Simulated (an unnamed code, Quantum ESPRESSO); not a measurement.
# BaH2 (P6_3/mmc): zone-centre phonons, part 2 of 4

Wanted: the vibrations of BaH2 (P6_3/mmc) at Γ, by two programs.

Quantum ESPRESSO 7.5; DFT LDA, scalar-relativistic, plane waves, PseudoDojo norm-conserving pseudopotentials.

So far. Step 2 (A probe with smearing): A gap of 1.4 eV opens on this mesh, so the crystal is taken as an insulator; the start stands at -3.3 GPa. Step 4 (Self-consistent run for the response): The cell stands at -0.028 GPa, close enough for phonons. The relaxed cell has a = 4.358, c = 5.719 Å (conventional setting).

## 5. Linear response at Γ

At q = 0 one unit cell holds all displacements; symmetry groups them into irreducible representations that are solved one by one. The response to a field gives ε∞ and the Born charges, which polar modes need.

ph.in

```
phonons
&inputph
   prefix = 'x'
   outdir = './tmp'
   fildyn = 'g.dyn'
   tr2_ph = 1.0d-18
   epsil = .true.
/
0.000000000 0.000000000 0.000000000
```

Started as:

```console
OMP_NUM_THREADS=1 mpirun -n 4 ph.x -nk 4 -in ph.in > ph.out
```

Log:

```text
[banners, grids, parts of the stress and lines that vanish by symmetry left out]
[banner, memory and clock lines left out]
Program PHONON v.7.5

     ./tmp/x.save/

     IMPORTANT: XC functional enforced from input :
     Exchange-correlation= PW
                           (   1   4   0   0   0   0   0)
     Any further DFT definition will be discarded
     Please, verify this is what you really want

     G-vector sticks info

     Reading collected, re-writing distributed wavefunctions in ./tmp/

     Number and degeneracy of irreps per q-point
       N         xq(1)         xq(2)         xq(3)   N irreps
       1   0.000000000   0.000000000   0.000000000      12
        1   1   2   2   1   1   1   1   2   2   2   2

     Calculation of q =    0.0000000   0.0000000   0.0000000

     phonons

     bravais-lattice index     =            0
     lattice parameter (alat)  =       8.2356  a.u.
     unit-cell volume          =     634.7583 (a.u.)^3
     number of atoms/cell      =            6
     number of atomic types    =            2
     kinetic-energy cut-off    =      62.0000  Ry
     charge density cut-off    =     248.0000  Ry
     convergence threshold     =      1.0E-18
     beta                      =       0.7000
     number of iterations used =            4
     Exchange-correlation= PW
                           (   1   4   0   0   0   0   0)

     celldm(1)=    8.23558  celldm(2)=    0.00000  celldm(3)=    0.00000
     celldm(4)=    0.00000  celldm(5)=    0.00000  celldm(6)=    0.00000

     crystal axes: (cart. coord. in units of alat)
               a(1) = (  1.0000  0.0000  0.0000 )
               a(2) = ( -0.5000  0.8660  0.0000 )
               a(3) = (  0.0000  0.0000  1.3122 )

     reciprocal axes: (cart. coord. in units 2 pi/alat)
               b(1) = (  1.0000  0.5774 -0.0000 )
               b(2) = (  0.0000  1.1547  0.0000 )
               b(3) = (  0.0000 -0.0000  0.7621 )

     Atoms inside the unit cell:

     Cartesian axes

     site n.  atom      mass           positions (alat units)
        1  Ba    137.3270   tau(    1) = (    0.50000    0.28868    0.98414  )
        2  Ba    137.3270   tau(    2) = (   -0.00000    0.57735    0.32805  )
        3  H       1.0080   tau(    3) = (   -0.00000    0.57735    0.98414  )
        4  H       1.0080   tau(    4) = (    0.50000    0.28868    0.32805  )
        5  H       1.0080   tau(    5) = (    0.00000    0.00000    0.65609  )
        6  H       1.0080   tau(    6) = (    0.00000    0.00000    0.00000  )

     Computing dynamical matrix for
                    q = (   0.0000000   0.0000000   0.0000000 )

     25 Sym.Ops. (with q -> -q+G )

     G cutoff =  426.0695  (  41761 G-vectors)     FFT grid: ( 45, 45, 60)
     number of k points=    21
                       cart. coord. in units 2pi/alat
        k(    1) = (   0.0000000   0.0000000   0.0000000), wk =   0.0138889
        k(    2) = (   0.0000000   0.0000000   0.1905219), wk =   0.0277778
        k(    3) = (   0.0000000   0.0000000  -0.3810438), wk =   0.0138889
        [... further k-points left out ...]

     PseudoPot. # 1 for Ba read from file:
     ./pseudo/Ba.upf
     Pseudo is Norm-conserving + core correction, Zval = 10.0

     PseudoPot. # 2 for H  read from file:
     ./pseudo/H.upf
     Pseudo is Norm-conserving, Zval =  1.0

     Mode symmetry, D_6h(6/mmm) point group:

     Electric field:
     Dielectric constant
     Born effective charges as d Force / d E

     Atomic displacements:
     There are   12 irreducible representations

     Representation     1      1 modes -  To be done

     Representation     2      1 modes -  To be done

     Representation     3      2 modes -  To be done

     Representation     4      2 modes -  To be done

[...]
Representation    11      2 modes -  To be done

     Representation    12      2 modes -  To be done

     Alpha used in Ewald sum =   2.4000

     Electric Fields Calculation

      thresh= 1.000E-02 alpha_mix =  0.700 |ddv_scf|^2 =  4.183E-08

      [... iterations left out ...]
      thresh= 1.858E-10 alpha_mix =  0.700 |ddv_scf|^2 =  1.313E-19

     End of electric fields calculation

          Dielectric constant in cartesian axis

          (       6.156323445       0.000000003       0.000000000 )
          (       0.000000003       6.156323451      -0.000000000 )
          (       0.000000000       0.000000000       5.336361248 )

          Effective charges (d Force / dE) in cartesian axis without acoustic sum rule applied (asr)

           atom    1  Ba    Mean Z*:        2.30120
      Ex  (        2.42210       -0.00000        0.00000 )
      Ey  (       -0.00000        2.42210        0.00000 )
      Ez  (        0.00000        0.00000        2.05941 )
           atom    2  Ba    Mean Z*:        2.30120
      Ex  (        2.42210       -0.00000        0.00000 )
      Ey  (       -0.00000        2.42210        0.00000 )
      Ez  (        0.00000        0.00000        2.05941 )
           atom    3  H     Mean Z*:       -1.15145
      Ex  (       -1.12357       -0.00000        0.00000 )
      Ey  (       -0.00000       -1.12357        0.00000 )
      Ez  (       -0.00000       -0.00000       -1.20721 )
           atom    4  H     Mean Z*:       -1.15145
      Ex  (       -1.12357       -0.00000        0.00000 )
      Ey  (       -0.00000       -1.12357        0.00000 )
      Ez  (       -0.00000       -0.00000       -1.20721 )
           atom    5  H     Mean Z*:       -1.17015
      Ex  (       -1.32323       -0.00000       -0.00000 )
      Ey  (       -0.00000       -1.32323       -0.00000 )
      Ez  (        0.00000       -0.00000       -0.86398 )
           atom    6  H     Mean Z*:       -1.17015
      Ex  (       -1.32323       -0.00000       -0.00000 )
      Ey  (       -0.00000       -1.32323       -0.00000 )
      Ez  (        0.00000        0.00000       -0.86398 )

          Effective charges Sum: Mean:       -0.04078
             -0.04940       -0.00000        0.00000
             -0.00000       -0.04940       -0.00000
             -0.00000        0.00000       -0.02355

          Effective charges (d Force / dE) in cartesian axis with asr applied:
           atom    1  Ba    Mean Z*:        2.30800
      E*x (        2.43033       -0.00000        0.00000 )
      E*y (       -0.00000        2.43033       -0.00000 )
      E*z (       -0.00000        0.00000        2.06334 )
           atom    2  Ba    Mean Z*:        2.30800
      E*x (        2.43033       -0.00000        0.00000 )
      E*y (       -0.00000        2.43033       -0.00000 )
      E*z (       -0.00000        0.00000        2.06334 )
           atom    3  H     Mean Z*:       -1.14465
      E*x (       -1.11533        0.00000        0.00000 )
      E*y (        0.00000       -1.11533        0.00000 )
      E*z (       -0.00000        0.00000       -1.20329 )
           atom    4  H     Mean Z*:       -1.14465
      E*x (       -1.11533        0.00000        0.00000 )
      E*y (        0.00000       -1.11533        0.00000 )
      E*z (       -0.00000       -0.00000       -1.20329 )
           atom    5  H     Mean Z*:       -1.16335
[...]
atom    6  H     Mean Z*:       -1.16335
[...]
Representation #   1 mode #   1

     Self-consistent Calculation

      thresh= 1.000E-02 alpha_mix =  0.700 |ddv_scf|^2 =  1.296E-05

      [... iterations left out ...]
      thresh= 1.267E-09 alpha_mix =  0.700 |ddv_scf|^2 =  6.400E-19

     End of self-consistent calculation

     Convergence has been achieved

     Representation #   2 mode #   2

     Self-consistent Calculation

[...]
[... iterations left out ...]
[...]
End of self-consistent calculation

     Convergence has been achieved

     Representation #   3 modes #   3   4

     Self-consistent Calculation

[...]
[... iterations left out ...]
[...]
End of self-consistent calculation

     Convergence has been achieved

     Representation #   4 modes #   5   6

     Self-consistent Calculation

[...]
End of self-consistent calculation

     Convergence has been achieved

     Representation #   5 mode #   7

[...]
Convergence has been achieved

     Representation #   6 mode #   8

[...]
Convergence has been achieved

     Representation #   7 mode #   9

[...]
Convergence has been achieved

     Representation #   8 mode #  10

[...]
Convergence has been achieved

     Representation #   9 modes #  11  12

[...]
Convergence has been achieved

     Representation #  10 modes #  13  14

[...]
Convergence has been achieved

     Representation #  11 modes #  15  16

     Self-consistent Calculation

[...]
[... iterations left out ...]
[...]
End of self-consistent calculation

     Convergence has been achieved

     Representation #  12 modes #  17  18

     Self-consistent Calculation

      thresh= 1.000E-02 alpha_mix =  0.700 |ddv_scf|^2 =  2.937E-09

      [... iterations left out ...]
      thresh= 4.243E-10 alpha_mix =  0.700 |ddv_scf|^2 =  1.236E-19

     End of self-consistent calculation

     Convergence has been achieved

     Number of q in the star =    1
     List of q in the star:
          1   0.000000000   0.000000000   0.000000000

          Dielectric constant in cartesian axis

          (       6.156323445       0.000000003       0.000000000 )
          (       0.000000003       6.156323451      -0.000000000 )
          (       0.000000000       0.000000000       5.336361248 )

          Effective charges (d Force / dE) in cartesian axis without acoustic sum rule applied (asr)

           atom    1  Ba    Mean Z*:        2.30120
      Ex  (        2.42210       -0.00000        0.00000 )
      Ey  (       -0.00000        2.42210        0.00000 )
      Ez  (        0.00000        0.00000        2.05941 )
           atom    2  Ba    Mean Z*:        2.30120
      Ex  (        2.42210       -0.00000        0.00000 )
      Ey  (       -0.00000        2.42210        0.00000 )
      Ez  (        0.00000        0.00000        2.05941 )
           atom    3  H     Mean Z*:       -1.15145
      Ex  (       -1.12357       -0.00000        0.00000 )
      Ey  (       -0.00000       -1.12357        0.00000 )
      Ez  (       -0.00000       -0.00000       -1.20721 )
           atom    4  H     Mean Z*:       -1.15145
      Ex  (       -1.12357       -0.00000        0.00000 )
      Ey  (       -0.00000       -1.12357        0.00000 )
      Ez  (       -0.00000       -0.00000       -1.20721 )
           atom    5  H     Mean Z*:       -1.17015
      Ex  (       -1.32323       -0.00000       -0.00000 )
      Ey  (       -0.00000       -1.32323       -0.00000 )
      Ez  (        0.00000       -0.00000       -0.86398 )
           atom    6  H     Mean Z*:       -1.17015
      Ex  (       -1.32323       -0.00000       -0.00000 )
      Ey  (       -0.00000       -1.32323       -0.00000 )
      Ez  (        0.00000        0.00000       -0.86398 )

          Effective charges Sum: Mean:       -0.04078
             -0.04940       -0.00000        0.00000
             -0.00000       -0.04940       -0.00000
             -0.00000        0.00000       -0.02355

          Effective charges (d Force / dE) in cartesian axis with asr applied:
           atom    1  Ba    Mean Z*:        2.30800
[...]
atom    2  Ba    Mean Z*:        2.30800
[...]
atom    3  H     Mean Z*:       -1.14465
[...]
atom    4  H     Mean Z*:       -1.14465
[...]
atom    5  H     Mean Z*:       -1.16335
      E*x (       -1.31500        0.00000       -0.00000 )
      E*y (        0.00000       -1.31500       -0.00000 )
      E*z (        0.00000       -0.00000       -0.86005 )
           atom    6  H     Mean Z*:       -1.16335
      E*x (       -1.31500        0.00000       -0.00000 )
      E*y (        0.00000       -1.31500       -0.00000 )
      E*z (       -0.00000        0.00000       -0.86005 )

     Diagonalizing the dynamical matrix

     q = (    0.000000000   0.000000000   0.000000000 )

 **************************************************************************
     freq (    1) =       0.024835 [THz] =       0.828392 [cm-1]
     freq (    2) =       0.047234 [THz] =       1.575568 [cm-1]
     freq (    3) =       0.047234 [THz] =       1.575568 [cm-1]
     freq (    4) =       2.445983 [THz] =      81.589204 [cm-1]
     freq (    5) =       2.445983 [THz] =      81.589204 [cm-1]
     freq (    6) =       3.329108 [THz] =     111.047075 [cm-1]
     freq (    7) =       9.820540 [THz] =     327.577944 [cm-1]
     freq (    8) =      13.422141 [THz] =     447.714432 [cm-1]
     freq (    9) =      14.912971 [THz] =     497.443177 [cm-1]
     freq (   10) =      14.912971 [THz] =     497.443178 [cm-1]
     freq (   11) =      15.413428 [THz] =     514.136626 [cm-1]
     freq (   12) =      15.413428 [THz] =     514.136627 [cm-1]
     freq (   13) =      17.904630 [THz] =     597.234182 [cm-1]
     freq (   14) =      22.596891 [THz] =     753.751158 [cm-1]
     freq (   15) =      29.363919 [THz] =     979.474915 [cm-1]
     freq (   16) =      29.363919 [THz] =     979.474915 [cm-1]
     freq (   17) =      29.406939 [THz] =     980.909902 [cm-1]
     freq (   18) =      29.406939 [THz] =     980.909903 [cm-1]
 **************************************************************************

     Mode symmetry, D_6h(6/mmm) point group:

     freq (   1-   1) =          0.8  [cm-1]   --> A_2u            I
     freq (   2-   3) =          1.6  [cm-1]   --> E_1u            I
     freq (   4-   5) =         81.6  [cm-1]   --> E_2g            R
     freq (   6-   6) =        111.0  [cm-1]   --> B_1g
     freq (   7-   7) =        327.6  [cm-1]   --> A_2u            I
     freq (   8-   8) =        447.7  [cm-1]   --> B_1g
     freq (   9-  10) =        497.4  [cm-1]   --> E_1u            I
     freq (  11-  12) =        514.1  [cm-1]   --> E_2u
     freq (  13-  13) =        597.2  [cm-1]   --> A_2u            I
     freq (  14-  14) =        753.8  [cm-1]   --> B_2u
     freq (  15-  16) =        979.5  [cm-1]   --> E_2g            R
     freq (  17-  18) =        980.9  [cm-1]   --> E_1u            I
```

Read from the output:

- miss of the charge sum rule: 0.04940 e
- largest acoustic frequency at the zone centre before the sum rule: 1.58 cm⁻¹
- highest optical zone-centre mode (no LO-TO term): 980.9 cm⁻¹
- lowest optical zone-centre mode: 81.59 cm⁻¹
- mean high-frequency dielectric constant: 5.883
- largest Born charge in size (third of the trace): 2.301 e

Optical modes; normalised displacements of the dynamical-matrix file. Modes at Γ, with each element's share of the kinetic energy:

```
mode  frequency (cm⁻¹)  symmetry  Ba %  H %
   1              81.6       E2g   100    0
   2              81.6       E2g   100    0
   3             111.0       B1g   100    0
   4             327.6       A2u     1   99
   5             447.7       B1g     0  100
   6             497.4       E1u     1   99
   7             497.4       E1u     1   99
   8             514.1       E2u     0  100
   9             514.1       E2u     0  100
  10             597.2       A2u     1   99
  11             753.8       B2u     0  100
  12             979.5       E2g     0  100
  13             979.5       E2g     0  100
  14             980.9       E1u     0  100
  15             980.9       E1u     0  100
```

Displacements in mode 1 (81.6 cm⁻¹), the largest set to 1:
```
Ba1 -1.00  0.39  0.00
Ba2  1.00 -0.39  0.00
H3  -0.69  0.27  0.00
H4   0.69 -0.27  0.00
H5   0.00  0.00  0.00
H6   0.00  0.00  0.00
```

Displacements in mode 12 (979.5 cm⁻¹), the largest set to 1:
```
Ba1  0.01  0.00  0.00
Ba2 -0.01  0.00  0.00
H3  -1.00  0.39  0.00
H4   1.00 -0.39  0.00
H5   0.00  0.00  0.00
H6   0.00  0.00  0.00
```

Born charge (rows field, columns displacement), before the sum rule (e), principal values of the symmetric part by kind of site:

| atom | atoms with these values | low | middle | high | mean |
| --- | --- | --- | --- | --- | --- |
| Ba1 | 2 | 2.06 | 2.42 | 2.42 | 2.30 |
| H3 | 2 | -1.21 | -1.12 | -1.12 | -1.15 |
| H5 | 2 | -1.32 | -1.32 | -0.86 | -1.17 |

In full for H3:

```
-1.12  0.00  0.00
 0.00 -1.12  0.00
 0.00  0.00 -1.21
```

High-frequency dielectric tensor:

```
6.16 0.00 0.00
0.00 6.16 0.00
0.00 0.00 5.34
```

The acoustic modes at Γ come out as far as 1.6 cm⁻¹ from zero, where they should vanish, a small numerical error; the Born charges miss their sum rule by 0.049 e, which is fair.

## 6. Modes with the sum rule

A rigid shift of the crystal must cost nothing, but grids and finite bases break this; the acoustic sum rule is imposed before the matrix is diagonalised again. With Born charges the intensities follow, and the static dielectric tensor.

dynmat.in

```
&input
   fildyn = 'g.dyn'
   asr = 'simple'
   lperm = .true.
/
```

Started as:

```console
dynmat.x -in dynmat.in > dynmat.out
```

Log:

```text
[banner, memory and clock lines left out]
Program DYNMAT v.7.5

     Reading Dynamical Matrix from file g.dyn
     ...Force constants read
     ...epsilon and Z* read
     A direction for q was not specified:TO-LO splitting will be absent

     Polarizability (A^3 units)
     multiply by 0.380566 for Clausius-Mossotti correction
        38.595983    0.000000    0.000000
         0.000000   38.595984    0.000000
         0.000000   -0.000000   32.458423

     IR activities are in (D/A)^2/amu units

# mode   [cm-1]    [THz]      IR
    1     -0.00   -0.0000    0.0000
    2      0.00    0.0000    0.0000
    3      0.00    0.0000    0.0000
    4     81.58    2.4457    0.0000
    5     81.58    2.4457    0.0000
    6    111.05    3.3291    0.0000
    7    327.56    9.8199   76.5505
    8    447.70   13.4217    0.0000
    9    497.33   14.9094  107.8931
   10    497.33   14.9094  107.8931
   11    514.02   15.4099    0.0000
   12    514.02   15.4099    0.0000
   13    597.20   17.9037   25.0187
   14    753.73   22.5962    0.0000
   15    979.43   29.3626    0.0000
   16    979.43   29.3626    0.0000
   17    980.87   29.4056   30.1926
   18    980.87   29.4056   30.1926

Electronic dielectric permittivity tensor (relative, adimensional)
         6.156323    0.000000    0.000000
         0.000000    6.156323    0.000000
         0.000000   -0.000000    5.336361

 ... with zone-center polar mode contributions
        16.759208   -0.000000   -0.000000
        -0.000000   16.759208   -0.000000
        -0.000000   -0.000000   23.104651

[end of the log left out, with the tail of the file of modes that dynmat.x writes under the same name]
```

This step gave:

```yaml
lowest_optical_zone_centre_mode: 81.58 cm⁻¹
mean_static_dielectric_constant: 18.87
```

Zone-centre frequencies as printed; negative means imaginary. Modes:

| mode | frequency (cm⁻¹) |
| --- | --- |
| 1 | 0 |
| 2 | 0 |
| 3 | 0 |
| 4 | 81.58 |
| 5 | 81.58 |
| 6 | 111 |
| 7 | 327.6 |
| 8 | 447.7 |
| 9 | 497.3 |
| 10 | 497.3 |
| 11 | 514 |
| 12 | 514 |
| 13 | 597.2 |
| 14 | 753.7 |
| 15 | 979.4 |
| 16 | 979.4 |
| 17 | 980.9 |
| 18 | 980.9 |

Degenerate modes summed, no LO-TO term. Infrared lines, with heights relative to the strongest:

| position (cm⁻¹) | lines merged | IR intensity, relative |
| --- | --- | --- |
| 82 | 2 | 0.0 |
| 111 | 1 | 0.0 |
| 328 | 1 | 35 |
| 448 | 1 | 0.0 |
| 497 | 2 | 100 |
| 514 | 2 | 0.0 |
| 597 | 1 | 12 |
| 754 | 1 | 0.0 |
| 979 | 2 | 0.0 |
| 981 | 2 | 28 |

Static dielectric tensor (ions relaxed, fixed cell):

```
16.76  0.00  0.00
 0.00 16.76  0.00
 0.00  0.00 23.10
```

The rule moves no optical mode by more than 0.2 cm⁻¹.

[end of part 2 of 4]

[Host names and launcher messages were left out of these logs when they were recorded.]

[Logs are printed without paths, hosts, clocks, repeated set-up lines and the standing remarks that a program may print on its own settings, such as how far it seeks lower states.]

[Hosts, paths, dates, database ids (printed as entryN), source tags and the programs' standing remarks are cut or masked in the printed files.]
